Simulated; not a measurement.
# Electron–phonon scattering in HfN (Fm-3m), part 2 of 3

The plan: relax HfN (Fm-3m), check its phonons, and, if the lattice is stable, compute its Eliashberg function and ρ(T).

DFT PBE, scalar-relativistic, plane waves, PAW; PAW set soft_1.

So far. Step 2 (Relaxation): The largest force is now zero by symmetry and the largest stress component 0.0010 GPa, small enough for phonons. The relaxed cell has a = 4.547 Å (conventional setting).

### Step 3. Electron–phonon run: q 3×3×3, k 9×9×9, scattering 12×12×12

Phonons, couplings and the Boltzmann equation in one run.

Contents of input.yaml:

```yaml
crystal:
  lattice:
    - [0.0, 2.2737001578, 2.2737001578]
    - [2.2737001578, 0.0, 2.2737001578]
    - [2.2737001578, 2.2737001578, 0.0]
  atoms:
    - { symbol: Hf, position: [0.0, 0.0, 0.0] }
    - { symbol: "N", position: [0.5, 0.5, 0.5] }
kpoints:
  mp_grid: { grid: [9, 9, 9] }
hamiltonian:
  xc: pbe
  pseudopotentials: { kind: paw, paw: { folder: soft_1 } }
scf:
  occupations: { method: methfessel_paxton, width: 0.2 }
output:
  eigenvalues: true
phonons:
  method: dfpt
  qmesh: [3, 3, 3]
  temperatures: { t_max: 1000, t_step: 50 }
  qpath:
    path:
      - [[0.0, 0.0, 0.0], [0.5, 0.0, 0.5], [0.625, 0.25, 0.625]]
      - [[0.375, 0.375, 0.75], [0.0, 0.0, 0.0], [0.5, 0.5, 0.5], [0.5, 0.25, 0.75], [0.5, 0.0, 0.5]]
    npoints: 6
  electrical_resistivity:
    mesh: [12, 12, 12]
    temperatures: [20.0, 50.0, 80.0, 100.0, 150.0, 200.0, 273.0, 300.0, 400.0, 500.0, 600.0, 800.0]
  superconductivity: { mesh: [12, 12, 12] }
```

The run is started by

```
> dft run input.yaml --threads 16 --pin off --max-ram 92160MiB --backend cuda --events-out ev --progress --plain --runs-dir out --max-vram 78GiB
```

Numbers of over 12 decimals in the logs are rounded to 6 here.

What it wrote:

```text
[...]
Crystal: 2 atoms, lattice volume = 23.509 Å³
Basis set: ecut = 420 eV, 459 PW (Γ), exchange–correlation on 48×48×48 points (8 copies of the dense FFT grid, shifted against one another)
Bands: 20, of which v1, the nominal top of the filled ones, is band 16 counted from 1 (15 counted from 0)
Symmetry: 48 space group operations
k-points: 35 of 729
[...]
SCF iter   1: F=—  HF=-16109.583250 eV  |F-HF|=—  |Δ(HF+E_count)|=         —  Δρ=4.89e-2  dr2=3.73e-1  ethr=3.10e-3  ⟨swp⟩=4.2  Hψ=2878  notcnv=0
[...]
SCF iter   2: F=—  HF=-16109.541654 eV  |F-HF|=—  |Δ(HF+E_count)|=   4.16e-2  S|Δr|=    0.00e0  Δρ=2.92e-2  dr2=9.05e-2  ethr=1.20e-3  ⟨swp⟩=1.4  Hψ=1010  notcnv=0
[...]
SCF iter  11: F=-16109.537573 eV  HF=-16109.537573 eV  |F-HF|=1.82e-12  |Δ(HF+E_count)|=  3.09e-11  S|Δr|=    0.00e0  Δρ=1.10e-7  dr2=1.26e-12  ethr=1.00e-12  ⟨swp⟩=7.8  Hψ=5507  notcnv=0
SCF 1 converged in 11 iterations: F = -16109.537573 eV  dr2 = 1.26e-12
[...]
phonons: the bands overlap, so this run is a metal and interpolates without the dipole-dipole term. If the crystal is really an insulator or semiconductor, its LO-TO splitting is missing
[...]
NSCF: frozen V_eff on 35 k-points, pencils in batches of 32, up to order 80
[...]
NSCF: frozen V_eff on 35 k-points
[...]
DFPT response loops at q = (0, 0, 0) (fractional): preconditioner auto → Kerker (q_TF=auto, 2.857 Å⁻¹) (partly filled bands, converged f_vac=0.000); β = 1.00, the filter's whole step (`scf.mixing.beta` (0.50) is not read by the response loops under this deck's `scf.mixing.preconditioner`; to damp them name `kerker` or `kerker_dos`, under which they read `scf.mixing.beta`, and type it under 1.00, their step now; both keys bind the ground state too); Anderson in place of MSR1; while a model of the screening serves, it and β = 1 on shorter waves in the place of filter and β
[...]
SCF iter   1: F=—  HF=-16109.583250 eV  |F-HF|=—  |Δ(HF+E_count)|=         —  Δρ=4.89e-2  dr2=3.73e-1  ethr=3.10e-3  ⟨swp⟩=4.2  Hψ=2878  notcnv=0
[...]
SCF iter   3: F=—  HF=-16109.538276 eV  |F-HF|=—  |Δ(HF+E_count)|=   3.38e-3  S|Δr|=    0.00e0  Δρ=8.47e-3  dr2=1.26e-2  ethr=2.92e-4  ⟨swp⟩=1.0  Hψ=700  notcnv=0
[...]
SCF 2 converged in 11 iterations: F = -16109.537573 eV  dr2 = 1.26e-12
[...]
SCF converged after 11 iterations
[...]
Hall coefficient in a weak field at 50 K (a third of the trace): -1.655e-10 m³/C (as a tensor it moves by 9.0 % between the two finest meshes); by each state's relaxation time: -1.415e-10 m³/C; by a constant relaxation time: -1.213e-10 m³/C
  mean free path at 80 K (of a tensor a third of its trace): 48.0 nm by what each carries, 39.9 by the Fermi surface alone
[...]
the resistivity times a path that all electrons share, by the Fermi surface of the deck's mesh alone (a third of the trace): 7.205e-16 Ω·m²
  not converged in the mesh (λ; λ_tr; the resistivity at 20 K by 23.43 %; the resistivity at 50 K by 19.96 %; the resistivity at 80 K by 15.66 %; the resistivity at 100 K by 14.96 %; the resistivity at 150 K by 14.70 %; the resistivity at 200 K by 14.74 %; the resistivity at 273 K by 14.76 %; the resistivity at 300 K by 14.75 %; the resistivity at 400 K by 14.70 %; the resistivity at 500 K by 14.67 %; the resistivity [...]
  vibrations of 27 cells: unjudged by the run; compare a larger repeat
  the changes of the potential over all sites missed a rigid shift's by 0.00 % (the site terms' by 0.01 %)
  at the force constants' own smearing the fine mesh and the k-points of their solves give squared frequencies that differ by 42.8 % of the larger at the most, at (0, 0.3333, 0.3333)
--- Superconductivity: potentials and phonons of a 3×3×3 supercell ---
           mesh         λ    ħω_log (meV)  μ* declared at (meV)
       12×12×12    0.7737          23.940               36.898
          6×6×6    0.7106          24.031               36.816
          3×3×3    0.4517          21.957               32.515
  λ by the species' shares of the modes' patterns: Hf 0.5206, N 0.2531
  with the Fermi level up to 64.8 meV (the hardest mode) off, states and modes as they are: density of states 0.3189 to 0.3375 /eV of one spin and cell, λ 0.7604 to 0.8178
  transition temperature on the deck's mesh (K), isotropic and anisotropic, restricted to the Fermi surface (FSR) and over the full bandwidth (FBW), and the last with the density of states resolved in a narrower window:
        μ*   McMillan   Allen–Dynes      iso. FSR      iso. FBW    aniso. FSR    aniso. FBW  narrow window
      0.08     13.871        14.652        13.073        13.097        13.657        13.679         13.679
      0.10     12.142        12.757        11.096        11.112        11.677        11.691         11.690
      0.12     10.489        10.970         9.303         9.314         9.875         9.883          9.883
      0.13      9.695        10.119         8.476         8.484         9.041         9.046          9.047
      0.14      8.924         9.297         7.694         7.701         8.252         8.255          8.256
      0.16      7.458         7.744         6.269         6.273         6.805         6.806          6.807
      0.20      4.873         5.032         3.949         3.952         4.427         4.425          4.427
  isotope coefficients −∂ln Tc/∂ln M under μ* = 0.13, the force constants as they are, of the isotropic transitions restricted to the Fermi surface and over the full bandwidth: Hf 0.397 and 0.398, N 0.023 and 0.023
  gaps at the Fermi level over the full bandwidth under μ* = 0.1, 2.923 K: 1.186 to 2.203 meV
[...]
not converged in the mesh (λ, the transition temperature): between neighbouring meshes, the two finest first, λ moves by 8.16 % and 36.43 % and the anisotropic transition temperature over the full bandwidth at μ* = 0.13 by 19.99 % and 80.04 %; converged means that the two finest part by at most 2.00 % and 5.00 %
  vibrations of 27 cells: unjudged by the run; compare a larger repeat
[...]
```

Wall time 12 s (1 × NVIDIA GB200 with 16 threads of Arm Neoverse V2, shared host); peak memory 2.5 GiB; 79 s of CPU time.

The column dr2 measures how far the density is from self-consistency, as an energy; F and HF (Harris–Foulkes) agree once it is small.

Numbers from this step:

```yaml
zero_point_energy: 0.1145 eV/cell
share_of_imaginary_modes_in_the_plain_interpolation_between_solved_wavevectors: 0
highest_frequency_solved_or_plainly_interpolated: 530.8 cm⁻¹
debye_temperature_second_moment: 665 K
resistivity_at_300_k: 14.23 μΩ cm
coupling_constant_lambda: 0.7737
density_of_states_at_the_fermi_level: 0.321 states/eV a spin and cell
log_mean_phonon_energy_omega_log: 23.94 meV
transport_coupling_constant_lambda_tr: 1.03, 1.03, 1.03 (xx, yy, zz)
drude_plasma_energy: 8.656, 8.656, 8.656 eV (xx, yy, zz)
resistivity_times_mean_free_path: 7.205, 7.205, 7.205 × 10⁻¹⁶ Ω m² (xx, yy, zz)
second_moment_phonon_energy_omega: 36.90 meV
coupling_lambda_by_branch: 0.225, 0.11, 0.19, 0.0813, 0.0864, 0.0819 (branches by rank of frequency)
```

Some points of the scattering mesh along the symmetry lines, up to three branches each (those of largest λ), at most 39 rows; the frequencies are those of the scattering step, which can differ from the solved and plainly interpolated ones; single rows converge slowly. Mode couplings:

| q1 | q2 | q3 | branch | ħω (meV) | λ_q | half width (meV) |
| --- | --- | --- | --- | --- | --- | --- |
| 0.1667 | 0 | 0.1667 | 1 | 9.18 | 0.145 | 0.0123 |
| 0.1667 | 0 | 0.1667 | 3 | 14.36 | 0.288 | 0.0599 |
| 0.1667 | 0 | 0.1667 | 6 | 63.85 | 0.174 | 0.714 |
| 0.4167 | 0 | 0.4167 | 1 | 16.99 | 0.332 | 0.0966 |
| 0.4167 | 0 | 0.4167 | 4 | 57.22 | 0.109 | 0.359 |
| 0.4167 | 0 | 0.4167 | 5 | 60.17 | 0.0432 | 0.158 |
| 0.5833 | 0.1667 | 0.5833 | 3 | 19.36 | 0.096 | 0.0363 |
| 0.5833 | 0.1667 | 0.5833 | 4 | 56.48 | 0.0941 | 0.303 |
| 0.5833 | 0.1667 | 0.5833 | 5 | 61.44 | 0.0769 | 0.293 |
| 0.25 | 0.25 | 0.25 | 1 | 11.54 | 0.112 | 0.0151 |
| 0.25 | 0.25 | 0.25 | 2 | 11.54 | 0.112 | 0.0151 |
| 0.25 | 0.25 | 0.25 | 4 | 59.86 | 0.118 | 0.426 |
| 0.4167 | 0.4167 | 0.4167 | 1 | 14.21 | 0.0692 | 0.0141 |
| 0.4167 | 0.4167 | 0.4167 | 3 | 19.46 | 0.348 | 0.133 |
| 0.4167 | 0.4167 | 0.4167 | 4 | 61.26 | 0.105 | 0.396 |
| 0.5 | 0.4167 | 0.5833 | 1 | 14.14 | 0.128 | 0.0259 |
| 0.5 | 0.4167 | 0.5833 | 2 | 14.46 | 0.146 | 0.0308 |
| 0.5 | 0.4167 | 0.5833 | 3 | 17.5 | 0.434 | 0.134 |
| 0.5 | 0.1667 | 0.6667 | 1 | 15.85 | 0.24 | 0.0607 |
| 0.5 | 0.1667 | 0.6667 | 4 | 56.62 | 0.0786 | 0.254 |
| 0.5 | 0.1667 | 0.6667 | 6 | 63.23 | 0.111 | 0.449 |
| 0.5 | 0 | 0.5 | 3 | 19.43 | 0.101 | 0.0386 |
| 0.5 | 0 | 0.5 | 4 | 57.02 | 0.0724 | 0.238 |
| 0.5 | 0 | 0.5 | 5 | 60.61 | 0.0432 | 0.16 |

The run reports squared frequencies that differ by up to 43 % between the solve mesh and the fine mesh. By its own test the run is not converged in the mesh. λ = 0.774 and 14.2 μΩ cm at 300 K. The run's own test puts 15 % between its two finest meshes on the component of the resistivity at 300 K that moves most, so it is not converged. By the run's own test λ moves by 8 % between its two finest scattering meshes.

### Step 4. Electron–phonon run: q 4×4×4, k 12×12×12, scattering 16×16×16

The next rung changes the q mesh, which sets the reach of the force constants and couplings; the k mesh of the density and its response; the scattering mesh, which samples the Fermi surface.

input.yaml, the sections that differ from step 3:

```yaml
kpoints:
  mp_grid: { grid: [12, 12, 12] }
phonons:
  method: dfpt
  qmesh: [4, 4, 4]
  temperatures: { t_max: 1000, t_step: 50 }
  qpath:
    path:
      - [[0.0, 0.0, 0.0], [0.5, 0.0, 0.5], [0.625, 0.25, 0.625]]
      - [[0.375, 0.375, 0.75], [0.0, 0.0, 0.0], [0.5, 0.5, 0.5], [0.5, 0.25, 0.75], [0.5, 0.0, 0.5]]
    npoints: 6
  electrical_resistivity:
    mesh: [16, 16, 16]
    temperatures: [20.0, 50.0, 80.0, 100.0, 150.0, 200.0, 273.0, 300.0, 400.0, 500.0, 600.0, 800.0]
  superconductivity: { mesh: [16, 16, 16] }
# crystal, hamiltonian, scf, output: as in step 3
```

What it wrote:

```text
[...]
Crystal: 2 atoms, lattice volume = 23.509 Å³
Basis set: ecut = 420 eV, 459 PW (Γ), exchange–correlation on 48×48×48 points (8 copies of the dense FFT grid, shifted against one another)
Bands: 20, of which v1, the nominal top of the filled ones, is band 16 counted from 1 (15 counted from 0)
Symmetry: 48 space group operations
k-points: 72 of 1728
[...]
0.12     10.942        11.456         9.755         9.750        10.234        10.230         10.231
      0.13     10.134        10.589         8.908         8.904         9.382         9.380          9.380
      0.14      9.349         9.750         8.106         8.103         8.574         8.573          8.573
      0.16      7.854         8.162         6.639         6.636         7.091         7.092          7.090
      0.20      5.200         5.374         4.235         4.234         4.642         4.644          4.641
[...]
vibrations of 64 cells: unjudged by the run; compare a larger repeat
[...]
[key lines of the parts left out:]
SCF converged after 10 iterations
```

It took 23 s on 1 × NVIDIA GB200 with 16 threads; peak memory 3.4 GiB.

Numbers from this step:

```yaml
zero_point_energy: 0.1164 eV/cell
highest_frequency_solved_or_plainly_interpolated: 531.2 cm⁻¹
debye_temperature_second_moment: 674 K
resistivity_at_300_k: 13.89 μΩ cm
coupling_constant_lambda: 0.7864
density_of_states_at_the_fermi_level: 0.3154 states/eV a spin and cell
log_mean_phonon_energy_omega_log: 24.04 meV
transport_coupling_constant_lambda_tr: 1.036, 1.036, 1.036 (xx, yy, zz)
drude_plasma_energy: 8.768, 8.768, 8.768 eV (xx, yy, zz)
resistivity_times_mean_free_path: 7.093, 7.093, 7.093 × 10⁻¹⁶ Ω m² (xx, yy, zz)
second_moment_phonon_energy_omega: 36.85 meV
coupling_lambda_by_branch: 0.221, 0.11, 0.203, 0.0843, 0.0861, 0.082 (branches by rank of frequency)
```

The Eliashberg function α²F has structure finer than the step of the table below, so its rows give means over 2 meV, whole bins alone (the curve runs from 0.253 to 64.6 meV). Peaks (meV: height): α²F 13.4: 1.04, 16.5: 0.534, 18.5: 1.06, 60.0: 1.21, 63.0: 1.45; α²F tr 13.4: 1.45, 16.5: 0.773, 18.5: 1.64, 60.0: 1.44, 63.0: 1.64.

Eliashberg function α²F against phonon energy; means over each step:

| phonon energy (meV) | α²F | α²F tr |
| --- | --- | --- |
| 2 | 5.9e-5 | 0 |
| 4 | 9.7e-4 | 1.5e-4 |
| 6 | 0.00320 | 6.8e-4 |
| 8 | 0.00814 | 0.00246 |
| 10 | 0.0212 | 0.00876 |
| 12 | 0.113 | 0.106 |
| 14 | 0.626 | 0.930 |
| 16 | 0.385 | 0.564 |
| 18 | 0.656 | 0.957 |
| 20 | 0.302 | 0.415 |
| 22 | 2.5e-4 | 3.1e-4 |
| 24 | 0 | 0 |
| 26 | 0 | 0 |
| 28 | 0 | 0 |
| 30 | 0 | 0 |
| 32 | 0 | 0 |
| 34 | 0 | 0 |
| 36 | 0 | 0 |
| 38 | 0 | 0 |
| 40 | 0 | 0 |
| 42 | 0 | 0 |
| 44 | 0 | 0 |
| 46 | 0 | 0 |
| 48 | 0 | 0 |
| 50 | 0 | 0 |
| 52 | 0 | 0 |
| 54 | 0 | 0 |
| 56 | 0.150 | 0.187 |
| 58 | 0.814 | 1.04 |
| 60 | 1.08 | 1.28 |
| 62 | 0.985 | 1.11 |

The run reports squared frequencies that differ by up to 32 % between the solve mesh and the fine mesh. By its own test the run is not converged in the mesh. λ = 0.786 and 13.9 μΩ cm at 300 K, against 0.774 and 14.2 in the run with q 3×3×3, k 9×9×9, scattering 12×12×12 (+1.6 % and -2.4 %). The run's own test puts 11 % between its two finest meshes on the component of the resistivity at 300 K that moves most, more than that change.

### Step 5. Coupling and resistivity: q 4×4×4, k 12×12×12, scattering 20×20×20

The next rung changes the scattering mesh, which samples the Fermi surface.

input.yaml, as its differences from that of step 4:

```diff
@@ -27,4 +27,4 @@
   electrical_resistivity:
-    mesh: [16, 16, 16]
+    mesh: [20, 20, 20]
     temperatures: [20.0, 50.0, 80.0, 100.0, 150.0, 200.0, 273.0, 300.0, 400.0, 500.0, 600.0, 800.0]
-  superconductivity: { mesh: [16, 16, 16] }
+  superconductivity: { mesh: [20, 20, 20] }
```

What it wrote:

```text
[...]
Crystal: 2 atoms, lattice volume = 23.509 Å³
Basis set: ecut = 420 eV, 459 PW (Γ), exchange–correlation on 48×48×48 points (8 copies of the dense FFT grid, shifted against one another)
Bands: 20, of which v1, the nominal top of the filled ones, is band 16 counted from 1 (15 counted from 0)
Symmetry: 48 space group operations
k-points: 72 of 1728
[...]
0.16      7.852         8.162         6.641         6.634         7.136         7.131          7.133
      0.20      5.207         5.382         4.243         4.233         4.688         4.678          4.684
[...]
converged in the mesh: between neighbouring meshes, the two finest first, λ moves by 0.73 % and 3.95 % and the anisotropic transition temperature over the full bandwidth at μ* = 0.13 by 3.37 % and 7.97 %; converged means that the two finest part by at most 2.00 % and 5.00 %
  vibrations of 64 cells: unjudged by the run; compare a larger repeat
[...]
[key lines of the parts left out:]
SCF converged after 10 iterations
```

The job ended after 28 s (1 × NVIDIA GB200 with 16 threads; peak memory 3.5 GiB).

Numbers from this step:

| Property | Result |
| --- | --- |
| resistivity at 300 K | 13.77 μΩ cm |
| coupling constant λ | 0.7878 |
| density of states at the Fermi level | 0.3171 states/eV a spin and cell |
| log mean phonon energy ħω_log | 23.91 meV |
| transport coupling constant λ_tr | 1.045, 1.045, 1.045 (xx, yy, zz) |
| Drude plasma energy | 8.838, 8.838, 8.838 eV (xx, yy, zz) |
| resistivity times mean free path | 6.983, 6.983, 6.983 × 10⁻¹⁶ Ω m² (xx, yy, zz) |
| second-moment phonon energy ħω₂ | 36.72 meV |
| coupling λ by branch | 0.224, 0.111, 0.201, 0.0834, 0.0865, 0.0811 (branches by rank of frequency) |

Some points of the scattering mesh along the symmetry lines, up to three branches each (those of largest λ), at most 39 rows; the frequencies are those of the scattering step, which can differ from the solved and plainly interpolated ones; single rows converge slowly. Mode couplings:

| q1 | q2 | q3 | branch | ħω (meV) | λ_q | half width (meV) |
| --- | --- | --- | --- | --- | --- | --- |
| 0.2 | 0 | 0.2 | 1 | 10.74 | 0.072 | 0.00828 |
| 0.2 | 0 | 0.2 | 3 | 15.23 | 0.48 | 0.111 |
| 0.2 | 0 | 0.2 | 6 | 64.11 | 0.215 | 0.882 |
| 0.45 | 0 | 0.45 | 3 | 19.48 | 0.115 | 0.0435 |
| 0.45 | 0 | 0.45 | 4 | 57.86 | 0.0858 | 0.286 |
| 0.45 | 0 | 0.45 | 5 | 60.5 | 0.047 | 0.171 |
| 0.35 | 0.35 | 0.7 | 1 | 15.14 | 0.108 | 0.0247 |
| 0.35 | 0.35 | 0.7 | 2 | 16.96 | 0.357 | 0.102 |
| 0.35 | 0.35 | 0.7 | 5 | 59.89 | 0.149 | 0.533 |
| 0.1 | 0.1 | 0.2 | 1 | 7.44 | 0.0984 | 0.00543 |
| 0.1 | 0.1 | 0.2 | 3 | 13.35 | 0.155 | 0.0275 |
| 0.1 | 0.1 | 0.2 | 5 | 61.1 | 0.117 | 0.436 |
| 0.1 | 0.1 | 0.1 | 1 | 5.64 | 0.0658 | 0.00209 |
| 0.1 | 0.1 | 0.1 | 3 | 8.59 | 0.0807 | 0.00593 |
| 0.1 | 0.1 | 0.1 | 4 | 59.69 | 0.0823 | 0.292 |
| 0.35 | 0.35 | 0.35 | 1 | 13.64 | 0.0804 | 0.0149 |
| 0.35 | 0.35 | 0.35 | 3 | 20.9 | 0.185 | 0.0804 |
| 0.35 | 0.35 | 0.35 | 4 | 61.01 | 0.118 | 0.437 |
| 0.5 | 0.45 | 0.55 | 2 | 14.27 | 0.114 | 0.0231 |
| 0.5 | 0.45 | 0.55 | 3 | 17.79 | 0.546 | 0.172 |
| 0.5 | 0.45 | 0.55 | 4 | 60.3 | 0.127 | 0.459 |
| 0.5 | 0.2 | 0.7 | 1 | 13.3 | 0.638 | 0.113 |
| 0.5 | 0.2 | 0.7 | 4 | 56.84 | 0.0792 | 0.255 |
| 0.5 | 0.2 | 0.7 | 6 | 61.3 | 0.163 | 0.611 |
| 0.5 | 0 | 0.5 | 3 | 19.9 | 0.103 | 0.0406 |
| 0.5 | 0 | 0.5 | 4 | 57.38 | 0.0852 | 0.279 |
| 0.5 | 0 | 0.5 | 5 | 60.64 | 0.0463 | 0.17 |

The run reports squared frequencies that differ by up to 32 % between the solve mesh and the fine mesh. By its own test the run is not converged in the mesh. λ = 0.788 and 13.8 μΩ cm at 300 K, against 0.786 and 13.9 in the run with q 4×4×4, k 12×12×12, scattering 16×16×16 (+0.2 % and -0.9 %).

(Part 2 of 3 ends here.)

[Logs are printed without paths, hosts, clocks, repeated set-up lines and the standing remarks that a program may print on its own settings, such as how far it seeks lower states.]

[Hosts, paths, dates, database ids (printed as entryN), source tags and the programs' standing remarks are cut or masked in the printed files.]
